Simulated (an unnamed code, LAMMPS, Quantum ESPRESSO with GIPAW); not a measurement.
# 31P and 17O NMR of a model of phosphate glass

Aim: build a small model, relax it by DFT, and compute the NMR parameters of every atom, sorted by its surroundings. The system is a phosphate glass of 33 atoms, P6Ba6O21.

**1. Making the glass**

A disordered network takes many picoseconds of dynamics to form, which is cheap only with a classical potential.

3 P2O5 and 6 BaO are placed at random in a cube, melted at 2200 K and cooled at 50 K/ps under a pair potential with partial charges, then annealed from 600 K and put through a short minimisation. The parameters are a working set for making starting structures, not a validated force field for this composition.

glass.data reads:

```
glass

33 atoms
3 atom types

0 8.1733 xlo xhi
0 8.1733 ylo yhi
0 8.1733 zlo zhi

Masses

1 30.974 # P
2 137.327 # Ba
3 15.999 # O

Atoms # charge

1 1 3.0000 1.4244 4.8865 2.9356
2 1 3.0000 5.1772 2.5596 2.0214
3 1 3.0000 1.0005 7.6775 1.8256
4 1 3.0000 6.2603 4.1230 1.4935
5 1 3.0000 5.6302 7.4214 2.1693
6 1 3.0000 7.7143 5.7848 2.0977
7 2 1.2000 4.5870 7.5643 7.9181
8 2 1.2000 7.5849 3.0866 6.3818
9 2 1.2000 1.0834 0.3409 6.3823
10 2 1.2000 4.8449 7.5597 5.2156
11 2 1.2000 4.9027 5.4379 1.2609
12 2 1.2000 3.2577 4.6166 3.2821
13 3 -1.2000 3.2673 2.9556 0.7142
14 3 -1.2000 0.5551 4.6221 8.1698
15 3 -1.2000 4.4418 3.4809 6.3573
16 3 -1.2000 3.6457 1.6340 2.3260
17 3 -1.2000 3.6257 0.7527 5.5830
18 3 -1.2000 2.7436 3.9908 5.9303
19 3 -1.2000 5.8855 1.4461 3.6678
20 3 -1.2000 3.0222 7.3472 6.5750
21 3 -1.2000 5.2558 4.4654 2.9900
22 3 -1.2000 6.2961 4.8898 8.0098
23 3 -1.2000 8.0497 1.4185 4.9623
24 3 -1.2000 2.3224 5.5706 0.7525
[... 6 lines left out ...]
31 3 -1.2000 5.7079 4.5100 5.3383
32 3 -1.2000 0.1729 1.7228 2.0533
33 3 -1.2000 1.5565 1.6330 7.9159
```

in.glass reads:

```
units metal
atom_style charge
boundary p p p
read_data glass.data
pair_style hybrid/overlay coul/dsf 0.25 8.0 pedone 5.5
pair_coeff * * coul/dsf
pair_coeff 1 1 pedone 0 1 1 20 # P-P
pair_coeff 1 2 pedone 0 1 1 20 # P-Ba
pair_coeff 1 3 pedone 0.831326 2.585833 1.80079 1 # P-O
pair_coeff 2 2 pedone 0 1 1 20 # Ba-Ba
pair_coeff 2 3 pedone 0.065011 1.547596 3.39341 5 # Ba-O
pair_coeff 3 3 pedone 0.042395 1.379316 3.618701 22 # O-O
neigh_modify every 1 delay 0 check yes one 4000
minimize 1e-6 1e-6 300 3000
reset_timestep 0
timestep 0.001
velocity all create 2200 148 mom yes rot yes
thermo_style custom step temp pe press vol density
thermo 5000
fix 1 all nvt temp 2200 2200 0.1
run 20000
unfix 1
timestep 0.002
thermo 1583
dump 1 all custom 3800 quench.dump id type xs ys zs
dump_modify 1 sort id
fix 2 all nvt temp 2200 300 0.1
run 19000
unfix 2
undump 1
thermo 2500
fix 3 all npt temp 600 300 0.1 iso 1.0 1.0 1.0
run 15000
unfix 3
fix 4 all box/relax iso 0.0
minimize 1e-10 1e-8 2000 20000
write_dump all custom final.dump id type xs ys zs modify sort id
```

Command:

```sh
lmp -in in.glass -log none -nocite
```

Numbers of over 12 decimals in the logs are rounded to 6 here.

Output:

```text
LAMMPS
  orthogonal box = (0 0 0) to (8.1733 8.1733 8.1733)
  33 atoms
   Step          Temp          E_pair         E_mol          TotEng         Press
         0   0             -73.461417      0             -73.461417      659932.2
       114   0             -556.60026      0             -556.60026      28534.313
Minimization stats:
  Stopping criterion = linesearch alpha is zero
  Energy initial, next-to-last, final =
     -73.461417  -556.600255914081  -556.600255914081
   Step          Temp          PotEng         Press          Volume        Density
         0   2200          -556.60026      46336.119      545.99959      4.0929121
      5000   1976.1608     -551.62827      1475.073       545.99959      4.0929121
     10000   2481.7078     -553.82484      49075.224      545.99959      4.0929121
     15000   1936.0745     -552.92782      14351.47       545.99959      4.0929121
     20000   2430.644      -556.25325      70816.761      545.99959      4.0929121
   Step          Temp          PotEng         Press          Volume        Density
     20000   2430.644      -556.25325      70816.761      545.99959      4.0929121
     20579   2238.3035     -553.14102      48066.579      545.99959      4.0929121
     22162   2068.2097     -555.97374      53910.627      545.99959      4.0929121
     23745   1747.9351     -558.52588      56548.232      545.99959      4.0929121
     25328   1519.8681     -557.2973       43898.518      545.99959      4.0929121
     26911   1655.8546     -555.70625      44551.009      545.99959      4.0929121
     28494   1509.4786     -558.65931      59532.692      545.99959      4.0929121
     30077   1103.7973     -557.96721      8206.0286      545.99959      4.0929121
     31660   992.9437      -559.88982      28849.848      545.99959      4.0929121
     33243   918.56419     -559.15287     -13271.092      545.99959      4.0929121
     34826   649.67752     -561.06972      5993.6322      545.99959      4.0929121
     36409   638.35902     -562.03512     -15023.514      545.99959      4.0929121
     37992   374.74568     -562.0458       5056.4568      545.99959      4.0929121
     39000   345.77676     -562.60384     -13968.392      545.99959      4.0929121
   Step          Temp          PotEng         Press          Volume        Density
     39000   345.77676     -562.60384     -13968.392      545.99959      4.0929121
     40000   614.15223     -561.32996     -3358.3081      534.90751      4.1777846
     42500   608.00089     -561.587        11918.538      552.53675      4.0444882
     45000   450.85668     -562.2594      -11578.813      551.31673      4.0534383
     47500   455.84731     -562.18243     -4552.0258      547.30875      4.0831219
     50000   347.03099     -562.57554     -19199.17       550.91977      4.056359
     52500   329.98884     -562.74681      21861.684      543.07342      4.1149655
     54000   255.46094     -562.51582     -20093.832      549.37852      4.0677389
WARNING: Energy due to 1 extra global DOFs will be included in minimizer energies
   Step          Temp          PotEng         Press          Volume        Density
     54000   255.46094     -562.51582     -20093.832      549.37852      4.0677389
     54190   255.46094     -563.68157      2282.0382      539.49526      4.1422577
Minimization stats:
  Stopping criterion = linesearch alpha is zero
  Energy initial, next-to-last, final =
     -562.515816877028  -563.681569994715  -563.681569994715
```

**2. DFT relaxation**

Shieldings move by ppm for hundredths of an ångström, so the atoms must first be relaxed by DFT. Cell and atoms are free.

This step: DFT, PBE, plane waves, PAW, scalar-relativistic, relaxation; PAW set soft_1 (unnamed code).

input.yaml reads:

```yaml
crystal:
  lattice:
    - [8.1407148732, 0.0, 0.0]
    - [0.0, 8.1407148732, 0.0]
    - [0.0, 0.0, 8.1407148732]
  atoms:
    - { symbol: P, position: [0.851767, 0.728284, 0.068744] }
    - { symbol: P, position: [0.566952, 0.334177, 0.160882] }
    - { symbol: P, position: [0.032112, 0.483422, 0.308037] }
    - { symbol: P, position: [0.339735, 0.545482, 0.936633] }
    - { symbol: P, position: [0.297198, 0.093896, 0.563949] }
    - { symbol: P, position: [0.63342, 0.970723, 0.680357] }
    - { symbol: Ba, position: [0.294894, 0.000849, 0.050764] }
    - { symbol: Ba, position: [0.460419, 0.746158, 0.351815] }
    - { symbol: Ba, position: [0.055252, 0.721769, 0.680112] }
    - { symbol: Ba, position: [0.868421, 0.086938, 0.337717] }
    - { symbol: Ba, position: [0.967558, 0.216313, 0.885319] }
    - { symbol: Ba, position: [0.640125, 0.469056, 0.627422] }
    - { symbol: O, position: [0.588768, 0.461722, 0.291989] }
    - { symbol: O, position: [0.715053, 0.824663, 0.60026] }
    - { symbol: O, position: [0.30745, 0.673342, 0.066188] }
    - { symbol: O, position: [0.084359, 0.333597, 0.212151] }
    - { symbol: O, position: [0.469587, 0.004766, 0.581788] }
    - { symbol: O, position: [0.734888, 0.819405, 0.179815] }
    - { symbol: O, position: [0.204808, 0.038803, 0.717693] }
    - { symbol: O, position: [0.490447, 0.181179, 0.231504] }
    - { symbol: O, position: [0.456897, 0.416238, 0.02259] }
    - { symbol: O, position: [0.408915, 0.629513, 0.786608] }
    - { symbol: O, position: [0.201091, 0.023259, 0.421822] }
    - { symbol: O, position: [0.972065, 0.852382, 0.996385] }
    - { symbol: O, position: [0.334629, 0.272594, 0.570503] }
    - { symbol: O, position: [0.184788, 0.460815, 0.881676] }
    - { symbol: O, position: [0.781088, 0.62624, 0.931811] }
    - { symbol: O, position: [0.728828, 0.283376, 0.088199] }
    - { symbol: O, position: [0.945179, 0.607315, 0.187633] }
    - { symbol: O, position: [0.746362, 0.116527, 0.650832] }
    - { symbol: O, position: [0.587848, 0.963691, 0.85725] }
    - { symbol: O, position: [0.164857, 0.581326, 0.392441] }
    - { symbol: O, position: [0.914403, 0.429543, 0.442378] }
  symmetry: { detect: false }
kpoints:
  mp_grid: { grid: [2, 2, 2] }
scf:
  occupations: { method: fermi_dirac, width: 0.05 }
hamiltonian:
  xc: pbe
  pseudopotentials: { kind: paw, paw: { folder: soft_1 } }
output:
  forces: true
  stress: true
relax:
  f_tol: 0.04
  max_steps: 160
  escape_saddle: false
  cell: { stress_tol: 0.4, fix: [] }
```

Command:

```sh
dft run input.yaml --threads 4 --pin off --max-ram 14336MiB --backend cpu --events-out ev --progress --plain --runs-dir out
```

Output:

```text
Engine: dft, aarch64-unknown-linux-gnu
Pseudopotentials: kind: paw
Pseudopotential: P, paw, valence charge 5, recommended cutoff 420 eV (normal), soft_1/P.paw
Pseudopotential: Ba, paw, valence charge 10, recommended cutoff 420 eV (normal), soft_1/Ba.paw
Pseudopotential: O, paw, valence charge 6, recommended cutoff 420 eV (normal), soft_1/O.paw
Functional definition: PBE
  parameter kappa = 0.804
  parameter beta = 0.066725
  exchange = pbe_x(kappa = kappa, mu = beta*pi^2/3)
  correlation = pbe_c(beta = beta)
Crystal: 33 atoms, lattice volume = 539.495 Å³
Basis set: ecut = 420 eV, 10635 PW (Γ), exchange–correlation on 120×120×120 points (8 copies of the dense FFT grid, shifted against one another)
Bands: 141, of which v1, the nominal top of the filled ones, is band 108 counted from 1 (107 counted from 0)
Symmetry: 1 space group operations
k-points: 8
Non-local potential: P, projectors of the file, l = 0: 2, l = 1: 2, l = 2: 1
Non-local potential: Ba, projectors of the file, l = 0: 3, l = 1: 2, l = 2: 2, l = 3: 2
Non-local potential: O, projectors of the file, l = 0: 2, l = 1: 2, l = 2: 1
PAW form: soft (Blöchl's): semilocal exchange-correlation on the pseudo side does not see the compensation charge
PAW one-centre angular grid: P, 110 points (default); XC on 64 Gauss nodes
PAW one-centre angular grid: Ba, 194 points (default); XC on 64 Gauss nodes
PAW one-centre angular grid: O, 110 points (default); XC on 64 Gauss nodes
Initial density: superposition of atomic densities (chi_scale 0.1, normalization cell, long waves kept (reshape's long-wave potential 0.37 eV rms))
Initial wavefunctions: pseudopotential atomic-orbital guess
Functional: x = pbe(κ = 0.804, μ = 0.219515), c = pbe(β = 0.066725)
SCF iter   1: F=—  HF=-52196.968127 eV  |F-HF|=—  |Δ(HF+E_count)|=         —  Δρ=6.72e-2  dr2=5.63e1  ethr=3.10e-3  ⟨swp⟩=13.4  Hψ=7365  notcnv=0  defer=162
preconditioner: auto → Resta (q_TF=auto, 2.342 Å⁻¹)  ε∞=4.4  [insulator: Δε(μ)=0.268 eV  Ē_g=12.419 eV  σ=0.050 eV  W_gap=0.86  n_scr=122 (ndim 8)  ℏωp=22.8 eV  f_vac=0.000  D(μ)=2.47/eV (n_scr^D=6)  ε∞_Penn≈4.4]
SCF iter   2: F=—  HF=-52184.204269 eV  |F-HF|=—  |Δ(HF+E_count)|=    1.28e1  Δρ=3.45e-2  dr2=1.44e1  ethr=3.10e-3  ⟨swp⟩=4.0  Hψ=2331  notcnv=0  defer=186
SCF iter   3: F=—  HF=-52180.033537 eV  |F-HF|=—  |Δ(HF+E_count)|=    4.17e0  Δρ=9.75e-3  dr2=1.05e0  ethr=3.10e-3  ⟨swp⟩=5.6  Hψ=2038  notcnv=0  defer=186
SCF iter   4: F=—  HF=-52179.851407 eV  |F-HF|=—  |Δ(HF+E_count)|=   1.82e-1  Δρ=5.15e-3  dr2=1.44e-1  ethr=4.86e-4  ⟨swp⟩=5.0  Hψ=2322  notcnv=0  defer=205
SCF iter   5: F=—  HF=-52179.860030 eV  |F-HF|=—  |Δ(HF+E_count)|=   8.62e-3  Δρ=2.28e-3  dr2=2.20e-2  ethr=6.69e-5  ⟨swp⟩=3.0  Hψ=1864  notcnv=0  defer=205
SCF iter   6: F=—  HF=-52179.862269 eV  |F-HF|=—  |Δ(HF+E_count)|=   2.24e-3  Δρ=6.64e-4  dr2=2.39e-3  ethr=1.02e-5  ⟨swp⟩=2.9  Hψ=1886  notcnv=0  defer=205
SCF iter   7: F=—  HF=-52179.863186 eV  |F-HF|=—  |Δ(HF+E_count)|=   9.17e-4  Δρ=2.56e-4  dr2=3.26e-4  ethr=1.11e-6  ⟨swp⟩=2.9  Hψ=1802  notcnv=0  defer=205
SCF iter   8: F=—  HF=-52179.863432 eV  |F-HF|=—  |Δ(HF+E_count)|=   2.45e-4  Δρ=6.90e-5  dr2=2.87e-5  ethr=1.51e-7  ⟨swp⟩=2.8  Hψ=1715  notcnv=0  defer=205
SCF iter   9: F=—  HF=-52179.863157 eV  |F-HF|=—  |Δ(HF+E_count)|=   2.75e-4  Δρ=4.52e-5  dr2=8.58e-6  ethr=1.33e-8  ⟨swp⟩=3.0  Hψ=2074  notcnv=0  defer=205
SCF iter  10: F=—  HF=-52179.863158 eV  |F-HF|=—  |Δ(HF+E_count)|=   1.19e-6  Δρ=8.26e-6  dr2=4.85e-7  ethr=3.97e-9  ⟨swp⟩=2.6  Hψ=1813  notcnv=0  defer=205
SCF iter  11: F=-52179.863159 eV  HF=-52179.863159 eV  |F-HF|=1.21e-8  |Δ(HF+E_count)|=   4.97e-7  Δρ=3.81e-6  dr2=7.32e-8  ethr=4.63e-11  ⟨swp⟩=6.0  Hψ=4293  notcnv=0
SCF 1 converged in 11 iterations: F = -52179.863159 eV  dr2 = 7.32e-8
[... from here on, the SCF cycles and remarks between the steps are left out, and one step in 2 is shown ...]
[...]
Harris-Foulkes:  -52186.317410 eV  (|F-HF|=1.34e-8)
Internal energy: -52186.317410 eV  (E = F + TS)
E sigma→0 (E₀):  -52186.317410 eV
Fermi energy:    6.976428 eV
--- Per-component energies (eV) ---
  E_band       = -823.968602
  E_kinetic    = 5000.442226
  E_local      = -12580.963973  (includes V_loc(G=0)·N_el)
  E_nonlocal   = 1833.109352
  E_hartree    = 4610.880617
  E_xc         = -3155.424988
  E_vxc        = -3085.399397  (∫ρ·V_xc dr)
  E_paw        = -37940.851412  (= ΣΔE_a)
  E_vpaw       = -1212.936751  (= ΣTr[D̂ρ^β])
  E_aug_tail   = 0.016285  (compensation charges beyond the density's cutoff)
  E_ewald      = -9953.525517
  E_smearing   = -0.000000  (= −TS)
  E_closure    = -0.000000  (closes the sum)
  Σ components = -52186.317410   (vs F -52186.317410, Δ=0.00e0)
--- Forces (eV/Å), atoms counted from 1 ---
  atom   1  P     -0.00309088    -0.00460996    -0.00308164
  atom   2  P     -0.00993850     0.00282506    -0.00013801
  atom   3  P     -0.00325861     0.00033481     0.01242654
  atom   4  P      0.00279966     0.00132637    -0.00930536
  atom   5  P     -0.00796644     0.00151600     0.00132463
  atom   6  P      0.00460300    -0.00109113    -0.00047612
  atom   7  Ba     0.00221008     0.00673747     0.00320795
  atom   8  Ba     0.00131736    -0.00012385    -0.00347550
  atom   9  Ba     0.00408430    -0.00386005    -0.00277354
  atom  10  Ba    -0.01023799     0.00032247     0.00231370
  atom  11  Ba     0.00589413    -0.00089849    -0.00549350
  atom  12  Ba     0.00056894     0.00342752     0.00310194
  atom  13  O     -0.00123201     0.00100254    -0.00066687
  atom  14  O      0.00233740    -0.00010224     0.00015299
[...]
atom  29  O     -0.00180136    -0.00114119    -0.00160734
  atom  30  O      0.00205826     0.00122701    -0.00213601
  atom  31  O      0.00415102     0.00262145     0.00463422
  atom  32  O     -0.00282723    -0.00066547    -0.00375017
  atom  33  O      0.00047137     0.00056357    -0.00071478
  max |Σ_I F_I| component: 2.05e-5 eV/Å
--- Stress (GPa, compression-positive) ---
       -0.015031       0.012613       0.042972
        0.012610      -0.006006      -0.034980
        0.042971      -0.034980       0.153547
  P = ⅓ Tr σ = 0.0442 GPa (0.442 kbar)
--- Relaxed structure (71 steps of the walk, 66 accepted, 2 SCFs on fresh bases) ---
  F+E_penalty+E_count = -52186.31741031 eV   max|allowed force component| = 1.364e-2 eV/Å   (the final SCF, on the basis selected at the relaxed cell)
  cell:  # Å, volume = 563.0231 Å³
    - [7.741549, -0.191815, 0.622604]
    - [-0.191815, 7.905979, -0.261494]
    - [0.622604, -0.261494, 9.262312]
  atoms:
    - { symbol: P, position: [0.933905, 0.782393, 0.158820] }
    - { symbol: P, position: [0.597812, 0.287367, 0.103199] }
    - { symbol: P, position: [0.041033, 0.512580, 0.363791] }
    - { symbol: P, position: [0.483652, 0.555013, 0.896217] }
    - { symbol: P, position: [0.107109, 0.039921, 0.661586] }
    - { symbol: P, position: [0.486563, 1.005456, 0.590598] }
    - { symbol: Ba, position: [0.715857, -0.071155, -0.088650] }
    - { symbol: Ba, position: [0.355649, 0.867491, 0.276878] }
    - { symbol: Ba, position: [9.331046024146916e-5, 0.547389, 0.741251] }
    - { symbol: Ba, position: [0.850573, 0.126684, 0.375177] }
    - { symbol: Ba, position: [1.176696, 0.220881, 0.995630] }
    - { symbol: Ba, position: [0.511516, 0.490553, 0.517647] }
    - { symbol: O, position: [0.583931, 0.398490, 0.242326] }
    - { symbol: O, position: [0.462269, 0.820528, 0.535181] }
    - { symbol: O, position: [0.452169, 0.703303, 0.00868156] }
    - { symbol: O, position: [0.075427, 0.366052, 0.249509] }
    - { symbol: O, position: [0.309642, 0.053202, 0.703104] }
    - { symbol: O, position: [0.752219, 0.836569, 0.229492] }
    - { symbol: O, position: [0.021520, -0.116219, 0.737332] }
    - { symbol: O, position: [0.474140, 0.125082, 0.107307] }
    - { symbol: O, position: [0.512005, 0.384037, -0.021301] }
    - { symbol: O, position: [0.647502, 0.587425, 0.783836] }
    - { symbol: O, position: [0.115002, 0.027785, 0.496126] }
    - { symbol: O, position: [1.058467, 0.943714, 1.145396] }
    - { symbol: O, position: [0.033654, 0.204718, 0.737619] }
    - { symbol: O, position: [0.325551, 0.495992, 0.819362] }
    - { symbol: O, position: [0.935201, 0.674088, 1.018333] }
    - { symbol: O, position: [0.783527, 0.238012, 0.040151] }
    - { symbol: O, position: [1.022884, 0.684504, 0.279438] }
    - { symbol: O, position: [0.501726, 0.125294, 0.463692] }
    - { symbol: O, position: [0.637431, 1.041873, 0.677086] }
    - { symbol: O, position: [0.193221, 0.561949, 0.448451] }
    - { symbol: O, position: [0.872218, 0.476392, 0.470002] }
[key lines of the parts left out:]
SCF converged after 4 iterations
Free energy (F): -52186.317410 eV
```

Wall time 14 min (4 threads of Arm Neoverse V1, shared host); peak memory 2 GiB; 56 min of CPU time.

Step by step (22 of 73):

```tsv
step	energy less that of the first step (eV)	largest force component (eV/Å)	pressure (GPa)	volume (Å³)
1	0.0000	2.7508	3.86	539.50
4	-3.0624	0.7274	0.84	537.74
8	-3.9150	0.5317	0.03	544.12
11	-4.3250	0.5218	-0.05	551.78
15	-4.6956	0.7015	-0.27	548.49
18	-4.7568	0.3163	-0.13	549.31
22	-4.8532	0.0767	-0.08	546.90
25	-4.8707	0.1320	-0.06	545.91
28	-4.9164	0.5810	-0.05	551.33
32	-5.1745	0.2949	-0.05	562.54
35	-5.2358	0.3672	0.29	565.51
39	-5.3238	0.6050	-0.29	580.90
42	-5.4423	0.3197	0.03	575.88
46	-5.5487	0.2916	-0.23	563.33
49	-5.6042	0.2231	-0.03	556.54
52	-5.6354	0.1322	-0.09	555.04
56	-5.6772	0.1927	-0.20	552.88
59	-5.7829	0.4151	0.03	551.31
63	-5.9668	0.1681	-0.02	556.72
66	-5.9926	0.0248	-0.04	555.81
70	-6.4299	0.0489	-0.01	563.24
73*	-6.4543	0.0136	0.04	563.02
```

Relaxation steps marked * repeat the geometry before them on a plane-wave basis chosen anew for their cell, so energy and pressure can jump there. Other such steps can lie between the rows shown. Relaxation steps 15, 21, 42, 48, 51 were tried and not accepted.

```tsv
cell as run	before	after	change
a (Å)	8.141	7.769	-4.6 %
b (Å)	8.141	7.913	-2.8 %
c (Å)	8.141	9.287	+14.1 %
α (°)	90.00	93.60	+4.0 %
β (°)	90.00	81.52	-9.4 %
γ (°)	90.00	92.95	+3.3 %
volume (Å³/atom)	16.35	17.06	+4.4 %
```

The atoms that moved most (Å, as changes of fractional coordinates times the final cell):

```tsv
atom	dx	dy	dz	length
Ba7	3.186	-0.614	-1.010	3.398
O30	-2.012	0.165	-1.888	2.764
O25	-2.213	-0.523	1.378	2.659
O14	-1.997	0.033	-0.759	2.136
Ba11	1.687	-0.033	1.151	2.042
O22	1.853	-0.378	0.134	1.896
O19	-1.377	-1.196	0.108	1.827
O31	0.257	0.656	-1.658	1.802
```

The relaxed structure:

```xyz
33
Lattice="7.7415 -0.1918 0.6226 -0.1918 7.9060 -0.2615 0.6226 -0.2615 9.2623" Properties=species:S:1:pos:R:3 pbc="T T T"
P     7.1787    5.9649    1.8479
P     4.6371    2.1303    1.2529
P     0.4458    3.9494    3.2611
P     4.1957    4.0608    8.4570
P     1.2334    0.1221    6.1841
P     3.9416    7.7013    5.5103
Ba    5.5003   -0.6767   -0.3568
Ba    2.7593    6.7177    2.5591
Ba    0.3572    4.1338    6.7226
Ba    6.7940    0.7403    3.9715
Ba    9.6870    1.2602    9.8967
Ba    4.1881    3.6448    4.9848
O     4.5950    2.9751    2.5039
O     3.7545    6.2585    5.0303
O     3.3710    5.4713    0.1780
O     0.6691    2.8143    2.2623
O     2.8247    0.1774    6.6912
O     5.8058    6.4096    2.3752
O     0.6480   -1.1158    6.8732
O     3.7134    0.8699    1.2564
O     3.8768    2.9435    0.0211
O     5.3880    4.3150    7.5097
O     1.1939    0.0679    4.6596
O     8.7263    6.9584   11.0212
O     0.6805    1.4192    6.7995
O     2.9353    3.6446    7.6622
O     7.7446    4.8837    9.8381
O     6.0451    1.7209    0.7975
O     7.9614    5.1424    3.0461
O     4.1488    0.7731    4.5745
O     5.1564    7.9377    6.3958
O     1.6672    4.2884    4.1270
O     6.9536    3.4761    4.7718
```

(Continued in part 2 of 3.)

[Banner, clock, file and message-heading lines were taken out of the pw.x and gipaw.x logs.]

[Logs are printed without paths, hosts, clocks, repeated set-up lines and the standing remarks that a program may print on its own settings, such as how far it seeks lower states.]

[Hosts, paths, dates, database ids (printed as entryN), source tags and the programs' standing remarks are cut or masked in the printed files.]

[Where a shifted k mesh is named, it is that of the shielding runs; field gradients and relaxations by the unnamed code can have run on the unshifted mesh.]

[This study's Quantum ESPRESSO runs used a patched development version (8.0dev).]
